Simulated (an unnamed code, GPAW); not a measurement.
# Ballistic transport through ethene-1,2-dithiol between two Ir chains, from relaxation to T(E), part 2 of 3

Aim: the conductance of ethene-1,2-dithiol between two Ir chains after relaxation, and whether geometry, basis or functional moves it most.

GPAW 26.7.0 and the unnamed code; unnamed-code plane waves; relaxation of the junction with the lead ends held; PAW set soft_1 (the session's first sound run).

So far. Step 2 (Relaxation): The relaxation lowered the energy of the cell by 2.71 eV.

**3. Plane-wave reference (PBE)**

Plane waves give the reference curve, free of the bias of atom-centred orbitals.

This step: unnamed-code plane waves; Landauer transmission by layers, zero bias; PAW set soft_1 (unnamed code).

Contents of input.yaml:

```yaml
crystal:
  lattice:
    - [9.455512355, 0.0, 0.0]
    - [0.0, 9.0, 0.0]
    - [0.0, 0.0, 41.4527078065]
  atoms:
    - { symbol: Ir, position: [0.5, 0.5, 0.0277424579] }
    - { symbol: Ir, position: [0.5, 0.5, 0.0832273736] }
    - { symbol: Ir, position: [0.5, 0.5, 0.1387122894] }
    - { symbol: Ir, position: [0.5, 0.5, 0.1941972051] }
    - { symbol: Ir, position: [0.5, 0.5, 0.2496821208] }
    - { symbol: Ir, position: [0.5, 0.5, 0.3051670366] }
    - { symbol: Ir, position: [0.3900958264, 0.4981602414, 0.3550386177] }
    - { symbol: Ir, position: [0.4899110673, 0.5000415238, 0.4056550489] }
    - { symbol: S, position: [0.3777072053, 0.4981376869, 0.4523217289] }
    - { symbol: H, position: [0.660258367, 0.5008751157, 0.4922541962] }
    - { symbol: C, position: [0.4344265589, 0.4981202207, 0.4925712761] }
    - { symbol: C, position: [0.5654633053, 0.499495454, 0.5074328821] }
    - { symbol: H, position: [0.3396222526, 0.4965827023, 0.5077462224] }
    - { symbol: S, position: [0.6222051707, 0.4992014297, 0.5476795949] }
    - { symbol: Ir, position: [0.5099939136, 0.4982933025, 0.594344679] }
    - { symbol: Ir, position: [0.6098648777, 0.4987075713, 0.6449573648] }
    - { symbol: Ir, position: [0.5, 0.5, 0.6948329634] }
    - { symbol: Ir, position: [0.5, 0.5, 0.7503178792] }
    - { symbol: Ir, position: [0.5, 0.5, 0.8058027949] }
    - { symbol: Ir, position: [0.5, 0.5, 0.8612877106] }
    - { symbol: Ir, position: [0.5, 0.5, 0.9167726264] }
    - { symbol: Ir, position: [0.5, 0.5, 0.9722575421] }
kpoints:
  mp_grid: { grid: [1, 1, 2] }
hamiltonian:
  xc: pbe
  pseudopotentials: { kind: paw, paw: { folder: soft_1 } }
scf:
  occupations: { method: fermi_dirac, width: 0.1 }
output:
  transmission:
    leads: [[0, 1]]
    e_range: [-2, 2]
    de: 0.025
    kmesh: [1, 1]
    reduced_basis: true
  write_potential: true
  write_density: true
  volumetric_format: npy
```

Command:

```sh
$ dft run input.yaml --threads 4 --pin off --max-ram 8192MiB --backend cpu --events-out ev --progress --plain --runs-dir out
```

Numbers of over 12 decimals in the logs are rounded to 6 here.

What it wrote:

```text
[...]
Crystal: 22 atoms, lattice volume = 3527.609 Å³
Basis set: ecut = 420 eV, 68771 PW (Γ)
Bands: 177, of which v1, the nominal top of the filled ones, is band 147 counted from 1 (146 counted from 0)
Symmetry: 1 space group operations
[...]
k-points: 2
[...]
SCF iter   1: F=—  HF=-193273.884063 eV  |F-HF|=—  |Δ(HF+E_count)|=         —  Δρ=2.56e-2  dr2=5.00e1  ethr=3.10e-3  ⟨swp⟩=6.5  Hψ=1526  notcnv=0  defer=2
[...]
SCF iter  12: F=-193267.728827 eV  HF=-193267.728827 eV  |F-HF|=1.46e-8  |Δ(HF+E_count)|=   1.02e-8  Δρ=6.68e-7  dr2=3.14e-8  ethr=3.40e-11  ⟨swp⟩=15.5  Hψ=1009  notcnv=0
SCF 1 converged in 12 iterations: F = -193267.728827 eV  dr2 = 3.14e-8
[...]
transmission: 52 of 312 steps passed
transmission: 104 of 312 steps passed
[...]
transmission: 312 of 312 steps passed
WARN: The output density's exchange-correlation potential varies sharply where the density is thin. Do not read a vacuum level from v_tot or v_xc, or from such a field of the output density. On a cell that repeats whose density bears no net charge and no dipole along the vacuum's axis use v_es (v_loc + v_h of the components); under efield.dipole_correction with no amplitude use v_es + v_field, which holds any externa [...]
SCF converged after 12 iterations
Free energy (F): -193267.728827 eV
[...]
Internal energy: -193266.199533 eV  (E = F + TS)
E sigma→0 (E₀):  -193266.964180 eV
Entropy (-TS):   -1.529294 eV (-69.513 meV/atom)
Fermi energy:    -3.391495 eV
[...]
--- Band table (eV) ---
  k-point 0: bands = [... 143 lower, -3.5152, -3.4790, -3.4708, -3.4596, -3.3661, -3.3628, -3.3445, -3.2031, ... 26 higher]
  k-point 1: bands = [... 143 lower, -3.4852, -3.4819, -3.4377, -3.4003, -3.3617, -3.3615, -3.3509, -3.3333, ... 26 higher]
--- Transmission ---
  basis      : 737 plane waves across, 52 finite elements along
  points     : 1, standing for a mesh of 1 x 1
  filling    : by the input's occupations and mesh, since the crystals that have channels conduct as metals do. If one of these is a semiconductor, that mesh has misplaced its level
  energies   : 161 from -2.000000 to 2.000000 eV about the Fermi level, 0.025000 eV apart; the leads are filled to 0.000000 eV, and channels, transmission and decay are at 0.000000 eV
  crystal 0  : Ir1, at the sites [0, 1], period 2.3000 Å, over 27.60 Å; its Hamiltonian steps by up to 13.0 meV
    offset         : up to 0.0000 Å between an atom of the period and one for which it stands
    filled         : 7.8 meV over the level at which it is neutral
    channels       : 6.000000e0 a spin
    conductance    : 5.2693e14 S/m² at 300 K; may be off by some 0.0 % by where its bands' edges are placed, 0.9 % from the distance to neutral
  junction   : crystal 0 to crystal 0, 0.70 to 39.85 Å
    transmission   : 7.271891e-1 a spin
    error estimate : 4.010192e-4 a spin from the reduction of the transverse basis, at the most 1.117497e-3 at -0.075000 eV
    conductance    : 7.0584e13 S/m² at 300 K (7.0467e13 on every other energy)
    error estimate : 0.2 % from the energy spacing and 0.0 % from band edges of the leads and from resonances (wavevectors taken as independent; lower de), 0.1 % from the reduction of the transverse basis, 6.0 % from the steps of its leads' Hamiltonians or their offsets (lay more layers), 1.5 % from the distance to neutral
    resistance     : 1.2270e-2 Ω µm² beyond half of each lead's own
```

Elapsed: 2.4 min, on 4 threads of Arm Neoverse V2, shared host; peak memory 5.6 GiB; 7.1 min of CPU time.

Reading the cycles: dr2 is the Hartree energy of the density residual (eV), the measure of convergence; HF is the Harris–Foulkes estimate of the energy, which meets the free energy F at convergence.

Numbers from this step:

```
free energy                                             : -193267.7288 eV
lead level                                              : 0 eV from the Fermi level
transmission at the Fermi level (one spin)              : 0.7272
open channels of the lead at the Fermi level (one spin) : 6
step of the potential along the lead                    : 13 meV
offset of the lead                                      : 0 Å
filling of the lead less its bulk value, in size        : 7.8 meV
conductance                                             : 0.7752 G₀
```

One spin. Table of transmission, zone mean by energy, zero at the Fermi level:

```csv
energy (eV),"transmission, zone mean"
-2.000,0.810
-1.900,0.934
-1.800,1.11
-1.700,1.27
-1.675,1.28
-1.600,1.14
-1.500,0.943
-1.400,0.640
-1.300,0.289
-1.200,0.196
-1.100,0.227
-1.025,0.350
-1.000,0.240
-0.900,0.711
-0.800,1.02
-0.700,1.14
-0.600,1.14
-0.500,1.15
-0.450,1.16
-0.400,1.15
-0.300,0.995
-0.200,0.819
-0.100,0.736
0.000,0.727
0.100,1.07
0.200,1.01
0.300,0.765
0.400,0.479
0.500,0.404
0.600,0.595
0.675,0.992
0.700,0.962
0.800,0.233
0.900,0.0668
1.000,0.0304
1.100,0.0188
1.200,0.0142
1.300,0.0121
1.400,0.0110
1.500,0.0103
1.600,0.00951
1.700,0.00849
1.800,0.00709
1.900,0.00537
2.000,0.00345
```

One spin. Table of open channels, zone mean by energy, zero at the Fermi level:

```csv
energy (eV),"open channels, zone mean"
-2.000,3
-1.900,4
-1.800,4
-1.700,4
-1.600,4
-1.500,4
-1.400,6
-1.300,6
-1.200,6
-1.100,6
-1.000,6
-0.900,6
-0.800,6
-0.700,6
-0.600,6
-0.500,6
-0.400,6
-0.300,6
-0.200,6
-0.100,6
0.000,6
0.100,4
0.200,4
0.300,4
0.400,4
0.500,4
0.600,4
0.700,4
0.800,4
0.900,4
1.000,3
1.100,3
1.200,3
1.300,3
1.400,3
1.500,3
1.600,3
1.700,3
1.800,3
1.900,3
2.000,3
```

Crystal 0, spin -, k parallel (0, 0); distinct values, listed up to 1.5 1/Å. Table of Im kz of the slowest decaying states by energy, zero at the Fermi level:

```csv
energy (eV),decay 1 (Å⁻¹),decay 2 (Å⁻¹),decay 3 (Å⁻¹),decay 4 (Å⁻¹)
-2.0000,0.0319,0.549,0.550,1.33
-1.7500,0.415,0.416,1.30,1.31
-1.5000,0.186,0.187,1.28,1.28
-1.2500,1.25,1.26,1.32,1.42
-1.0000,1.22,1.23,1.29,1.40
-0.7500,1.20,1.20,1.26,1.38
-0.5000,1.17,1.18,1.24,1.35
-0.2500,1.14,1.15,1.21,1.33
0.0000,1.11,1.12,1.18,1.30
0.2500,0.282,0.282,1.08,1.09
0.5000,0.413,1.05,1.06,1.13
0.7500,0.500,0.500,1.02,1.03
1.0000,0.100,0.567,0.567,0.992
1.2500,0.217,0.620,0.960,0.969
1.5000,0.284,0.665,0.927,0.937
1.7500,0.333,0.702,0.893,0.904
2.0000,0.372,0.735,0.735,0.859
```

Crystal 0, spin -, k parallel (0, 0). Table of Re kz of states that move upwards by energy, zero at the Fermi level:

```csv
energy (eV),channel 1 (Å⁻¹),channel 2 (Å⁻¹),channel 3 (Å⁻¹),channel 4 (Å⁻¹),channel 5 (Å⁻¹),channel 6 (Å⁻¹)
-2.000,-0.681,-0.680,0.707,-,-,-
-1.800,-0.648,-0.647,0.260,0.724,-,-
-1.600,-0.616,-0.615,0.370,0.741,-,-
-1.400,-0.585,-0.584,0.152,0.153,0.456,0.759
-1.200,-0.555,-0.554,0.382,0.382,0.528,0.777
-1.000,-0.525,-0.524,0.527,0.528,0.592,0.796
-0.800,-0.495,-0.495,0.648,0.652,0.652,0.817
-0.600,-0.466,-0.465,0.699,0.769,0.769,0.842
-0.400,-0.437,-0.436,0.742,0.871,0.888,0.888
-0.200,-0.409,-0.408,0.778,0.908,1.02,1.02
0.000,-0.380,-0.379,0.806,0.952,1.21,1.21
0.200,-0.351,-0.350,0.830,1.00,-,-
0.400,-0.322,-0.321,0.850,1.06,-,-
0.600,-0.293,-0.292,0.868,1.13,-,-
0.800,-0.263,-0.262,0.886,1.22,-,-
1.000,-0.233,-0.232,0.902,-,-,-
1.200,-0.202,-0.201,0.918,-,-,-
1.400,-0.170,-0.168,0.934,-,-,-
1.600,-0.135,-0.134,0.949,-,-,-
1.800,-0.0975,-0.0960,0.964,-,-,-
2.000,-0.0492,-0.0467,0.980,-,-,-
```

The electrostatic potential energy of an electron (with the applied field's), less the Fermi level, planar mean oscillates, so the rows of the table below give means over windows of 2.16 Å about each position, cut where the curve ends. Its first 14 maxima inside the range that stand out by 2 % of the span (Å: eV): 2.3: 5.28, 4.6: 5.27, 6.9: 5.26, 9.2: 5.23, 11.5: 5.14, 13.7: 4.74, 15.8: 4.72, 17.8: 4.66, 19.7: 4.60, 21.7: 4.60, 23.6: 4.66, 25.6: 4.72, 27.8: 4.74, 29.9: 5.14. Its first 14 minima: 1.2: 3.48, 3.5: 3.47, 5.8: 3.47, 8.1: 3.45, 10.4: 3.39, 12.7: 3.25, 14.7: 3.17, 16.8: 3.15, 18.9: 3.83, 20.7: 3.32, 22.6: 3.83, 24.6: 3.15, 26.8: 3.17, 28.8: 3.25.

Table of electrostatic potential energy of an electron (with the applied field's), less the Fermi level, planar mean by z; means over each step:

```csv
z (Å),"electrostatic potential energy of an electron (with the applied field's), less the Fermi level, planar mean (eV)"
1.08,4.32
3.24,4.32
5.40,4.33
7.56,4.33
9.72,4.31
11.88,4.24
14.04,3.90
16.20,3.90
18.36,4.16
20.52,3.90
22.68,4.24
24.84,3.91
27.00,3.93
29.16,4.14
31.32,4.24
33.48,4.28
35.64,4.31
37.80,4.31
39.96,4.34
```

The valence density, planar mean oscillates, so the rows of the table below give means over windows of 2.3 Å about each position, cut where the curve ends. Its first 14 maxima inside the range that stand out by 2 % of the span (Å: e/Å³): 1.2: 0.172, 3.5: 0.172, 5.8: 0.172, 8.1: 0.172, 10.4: 0.172, 12.7: 0.172, 14.7: 0.172, 16.8: 0.174, 18.6: 0.0450, 20.7: 0.0832, 22.9: 0.0450, 24.6: 0.174, 26.8: 0.172, 28.8: 0.172. Its first 14 minima: 2.3: 0.0264, 4.6: 0.0263, 6.9: 0.0264, 9.2: 0.0264, 11.5: 0.0267, 13.7: 0.0337, 15.8: 0.0329, 17.8: 0.0323, 19.6: 0.0313, 21.9: 0.0313, 23.6: 0.0323, 25.6: 0.0329, 27.8: 0.0337, 29.9: 0.0267.

Table of valence density, planar mean by z; means over each step:

```csv
z (Å),"valence density, planar mean (e/Å³)"
1.15,0.0869
3.45,0.0868
5.75,0.0869
8.05,0.0869
10.35,0.0869
12.65,0.0886
14.95,0.0907
17.25,0.0900
19.55,0.0464
21.85,0.0473
24.15,0.0896
26.45,0.0912
28.75,0.0889
31.05,0.0869
33.35,0.0869
35.65,0.0869
37.95,0.0868
40.25,0.0893
```

The largest of the program's own error estimates on the conductance is 6 %. T at the Fermi level is 0.727 of 6 open channels a spin, without spin-orbit coupling, which is large for these atoms.

**4. GPAW, dzp**

The script solves lead and junction separately, takes H and S in the orbital basis, and joins semi-infinite leads through their self-energies; the dzp basis is the working standard.

This step: GPAW LCAO, PAW setups; Landauer transmission from Green's functions with principal layers (ASE), zero bias (GPAW 26.7.0).

Contents of run.py:

```python
import json
import numpy as np
from ase import Atoms
from ase.transport.calculators import TransportCalculator
from gpaw import GPAW, FermiDirac
from gpaw.lcao.tools import get_lcao_hamiltonian
from scipy.linalg import eigh

# The junction with lead layers at both ends, along the third cell vector
device = Atoms(
    ['Ir', 'Ir', 'Ir', 'Ir', 'Ir', 'Ir', 'Ir', 'Ir', 'S', 'H', 'C', 'C', 'H', 'S', 'Ir', 'Ir', 'Ir', 'Ir', 'Ir', 'Ir', 'Ir', 'Ir'],
    positions=[
        [4.72776, 4.50000, 1.15000],
        [4.72776, 4.50000, 3.45000],
        [4.72776, 4.50000, 5.75000],
        [4.72776, 4.50000, 8.05000],
        [4.72776, 4.50000, 10.35000],
        [4.72776, 4.50000, 12.65000],
        [3.68856, 4.48344, 14.71731],
        [4.63236, 4.50037, 16.81550],
        [3.57142, 4.48324, 18.74996],
        [6.24308, 4.50788, 20.40527],
        [4.10773, 4.48308, 20.41841],
        [5.34675, 4.49546, 21.03447],
        [3.21130, 4.46924, 21.04746],
        [5.88327, 4.49281, 22.70280],
        [4.82225, 4.48464, 24.63720],
        [5.76658, 4.48837, 26.73523],
        [4.72776, 4.50000, 28.80271],
        [4.72776, 4.50000, 31.10271],
        [4.72776, 4.50000, 33.40271],
        [4.72776, 4.50000, 35.70271],
        [4.72776, 4.50000, 38.00271],
        [4.72776, 4.50000, 40.30271]],
    cell=[[9.45551, 0.0, 0.0], [0.0, 9.0, 0.0], [0.0, 0.0, 41.45271]],
    pbc=True)

# One principal layer of the lead: the first 5 atoms of the device
lead = Atoms(
    ['Ir', 'Ir', 'Ir', 'Ir', 'Ir'],
    positions=[
        [4.72776, 4.50000, 1.15000],
        [4.72776, 4.50000, 3.45000],
        [4.72776, 4.50000, 5.75000],
        [4.72776, 4.50000, 8.05000],
        [4.72776, 4.50000, 10.35000]],
    cell=[[9.45551, 0.0, 0.0], [0.0, 9.0, 0.0], [0.0, 0.0, 11.5]],
    pbc=True)

settings = dict(mode='lcao', basis='dzp', xc='PBE', h=0.2,
                occupations=FermiDirac(0.1), maxiter=250,
                mixer=dict(beta=0.1, nmaxold=8, weight=100.0),
                convergence=dict(density=0.0001))
energies = np.arange(-2, 2 + 1e-9, 0.025)
eta = 0.0001
n1, n2 = 1, 1
# k and -k transmit alike, so half of the mesh across the current serves
mesh = [(i, j) for i in range(n1) for j in range(n2) if (i, j) <= (-i % n1, -j % n2)]
weights = np.array([1 if (i, j) == (-i % n1, -j % n2) else 2 for i, j in mesh]) / (n1 * n2)

# [... helper functions left out ...]
fermi_lead = ground_state(lead, (1, 1, 10), 'lead.txt')
fermi_device = ground_state(device, (1, 1, 2), 'device.txt')
# [... loop over the mesh left out, but for ...]
        # Shift the lead onto the potential of the device's first layer
        shift = ((H[:, 0, 0] - H0[:, 0, 0]) / S0[0, 0]).real.mean()
# [...]
kT = 8.617333e-5 * 300
bias = [0.1, 0.2, 0.5, 1.0, 1.5, 2.0]
# [... integrals and printing left out ...]
```

Command:

```sh
$ OMP_NUM_THREADS=1 OPENBLAS_NUM_THREADS=1 python run.py
```

What it wrote:

```text
basis functions: device 494, principal layer 135
Fermi level: lead -3.9537 eV, device -3.7742 eV; lead shifted by -0.0091 eV
largest coupling past the next layer 1.48e-06 eV, largest misfit of the first layer 0.138 eV
  E-E_F (eV)   T (one spin)  [channel counts left out]
    -2.000    8.1306e-01
    -1.975    8.3446e-01
    -1.950    8.5793e-01
    -1.925    8.8360e-01
    -1.900    9.1142e-01
    -1.875    9.4147e-01
    -1.850    9.7249e-01
    -1.825    1.0045e+00
    -1.800    1.0365e+00
    -1.775    1.0674e+00
    -1.750    1.0960e+00
    -1.725    1.1210e+00
    -1.700    1.1408e+00
    -1.675    1.1538e+00
    -1.650    1.1576e+00
    -1.625    1.1501e+00
[...]
1.825    4.5722e-03
     1.850    3.9888e-03
     1.875    3.3671e-03
     1.900    2.6937e-03
     1.925    1.9017e-03
     1.950    1.5409e-03
     1.975    1.3819e-03
     2.000    1.2579e-03
conductance at 300 K: 0.72264 G0 a cell; thermopower -9.307 uV/K
current from the zero-bias T(E) at 0.1 V: 5.6672 uA
current from the zero-bias T(E) at 0.2 V: 11.76 uA
current from the zero-bias T(E) at 0.5 V: 32.456 uA
current from the zero-bias T(E) at 1.0 V: 62.839 uA
current from the zero-bias T(E) at 1.5 V: 94.477 uA
current from the zero-bias T(E) at 2.0 V: 108.56 uA
```

Numbers from this step:

```
conductance                                    : 0.7226 G₀
largest coupling past the next principal layer : 1.48e-6 eV
largest misfit of the first principal layer    : 0.1376 eV
shift that aligns the lead                     : -0.009124 eV
basis functions of the junction                : 494
basis functions of a principal layer           : 135
transmission at the Fermi level (one spin)     : 0.7022
```

One spin. The transmission, zone mean by energy, zero at the Fermi level:

```csv
energy (eV),"transmission, zone mean"
-2.000,0.813
-1.900,0.911
-1.800,1.04
-1.700,1.14
-1.650,1.16
-1.600,1.13
-1.500,0.959
-1.400,0.694
-1.300,0.394
-1.200,0.217
-1.100,0.193
-1.000,0.273
-0.900,0.513
-0.800,0.868
-0.700,1.06
-0.600,1.05
-0.500,1.02
-0.400,1.12
-0.350,1.14
-0.300,1.07
-0.200,0.852
-0.100,0.709
0.000,0.702
0.100,1.06
0.125,1.06
0.200,0.996
0.300,0.651
0.400,0.370
0.500,0.343
0.600,0.653
0.650,0.977
0.700,0.731
0.800,0.141
0.900,0.0468
1.000,0.0240
1.100,0.0161
1.200,0.0128
1.300,0.0113
1.400,0.0104
1.500,0.00963
1.600,0.00857
1.700,0.00707
1.800,0.00512
1.900,0.00269
2.000,0.00126
```

Not self-consistent under bias; the bias window is split evenly. Table of current through one cell, from the zero-bias transmission by bias:

```csv
bias (V),"current through one cell, from the zero-bias transmission (μA)"
0.100,5.67
0.200,11.8
0.500,32.5
1.000,62.8
1.500,94.5
2.000,109
```

The transmission of the three most open eigenchannels by energy, zero at the Fermi level:

```csv
energy (eV),channel 1,channel 2,channel 3
-2.000,0.588,0.224,4.7e-4
-1.900,0.652,0.259,7.0e-4
-1.800,0.751,0.284,8.2e-4
-1.700,0.882,0.257,9.0e-4
-1.600,0.990,0.136,0.00204
-1.500,0.936,0.0134,0.00936
-1.400,0.687,0.00528,0.00126
-1.300,0.347,0.0461,5.2e-4
-1.200,0.159,0.0573,6.7e-4
-1.100,0.112,0.0805,7.1e-4
-1.000,0.152,0.120,7.5e-4
-0.900,0.346,0.166,8.0e-4
-0.800,0.626,0.241,9.7e-4
-0.700,0.735,0.324,0.00126
-0.600,0.595,0.455,0.00169
-0.500,0.675,0.346,0.00237
-0.400,0.933,0.183,0.00335
-0.300,0.962,0.108,0.00424
-0.200,0.770,0.0767,0.00458
-0.100,0.641,0.0634,0.00390
0.000,0.641,0.0586,0.00259
0.100,0.968,0.0891,7.4e-4
0.200,0.970,0.0254,6.8e-4
0.300,0.641,0.00858,8.8e-4
0.400,0.366,0.00333,0.00121
0.500,0.340,0.00170,0.00137
0.600,0.650,0.00227,5.7e-4
0.700,0.728,0.00316,2.2e-4
0.800,0.137,0.00396,6.7e-5
0.900,0.0427,0.00414,6.7e-6
1.000,0.0195,0.00448,2.6e-6
1.100,0.0112,0.00490,1.3e-6
1.200,0.00750,0.00534,9.5e-7
1.300,0.00585,0.00545,1.1e-6
1.400,0.00602,0.00439,1.9e-6
1.500,0.00596,0.00366,3.8e-6
1.600,0.00546,0.00310,7.9e-6
1.700,0.00452,0.00253,1.5e-5
1.800,0.00334,0.00176,2.4e-5
1.900,0.00220,4.8e-4,1.4e-5
2.000,0.00126,2.3e-11,2.8e-12
```

At the Fermi level T is 0.702 against 0.727 in plane waves. Couplings past the next layer reach 1.5e-6 eV, small enough to drop; the matrix elements of the cell's first layer differ from the bulk lead's by up to 0.14 eV. That layer keeps its own values in the calculation, and only beyond it is the lead taken as perfect. The Fermi levels of lead and junction count from different zeros of potential, one for each periodic cell; with both set to zero, the small remaining shift is what aligns them. Without spin-orbit coupling, which is large for these atoms, channel counts and T are those of the scalar-relativistic bands. By hand: G = 0.7226 × 77.48 μS = 56.0 μS, a resistance of 17.9 kΩ; at 0.1 V a linear junction would pass 5.60 μA, and the integral over the bias window gives 5.67 μA.

**5. GPAW, szp: basis = "szp(dzp)"**

One radial function a shell plus polarisation makes the matrices smaller; the question is what that costs.

Changes to run.py since step 4:

```diff
@@ -49,3 +49,3 @@
 
-settings = dict(mode='lcao', basis='dzp', xc='PBE', h=0.2,
+settings = dict(mode='lcao', basis='szp(dzp)', xc='PBE', h=0.2,
                 occupations=FermiDirac(0.1), maxiter=250,
```

What it wrote:

```text
basis functions: device 284, principal layer 75
Fermi level: lead -3.6697 eV, device -3.6072 eV; lead shifted by -0.0045 eV
largest coupling past the next layer 1.48e-06 eV, largest misfit of the first layer 0.146 eV
  E-E_F (eV)   T (one spin)  [channel counts left out]
    -2.000    9.3219e-01
    -1.975    9.5860e-01
    -1.950    9.8624e-01
[...]
1.975    1.1103e-03
     2.000    9.8815e-04
conductance at 300 K: 0.68818 G0 a cell; thermopower -12.46 uV/K
current from the zero-bias T(E) at 0.1 V: 5.4085 uA
current from the zero-bias T(E) at 0.2 V: 11.255 uA
current from the zero-bias T(E) at 0.5 V: 31.29 uA
current from the zero-bias T(E) at 1.0 V: 63.149 uA
current from the zero-bias T(E) at 1.5 V: 94.636 uA
current from the zero-bias T(E) at 2.0 V: 105.91 uA
```

This step gave:

```
conductance                                 : 0.6882 G₀
largest misfit of the first principal layer : 0.1463 eV
shift that aligns the lead                  : -0.004457 eV
basis functions of the junction             : 284
basis functions of a principal layer        : 75
transmission at the Fermi level (one spin)  : 0.6620
```

The conductance, 0.688 G₀, lies 4.8 % below that of the dzp run.

(Continued in part 3 of 3.)

[Logs are printed without paths, hosts, clocks, repeated set-up lines and the standing remarks that a program may print on its own settings, such as how far it seeks lower states.]

[Hosts, paths, dates, database ids (printed as entryN), source tags and the programs' standing remarks are cut or masked in the printed files.]
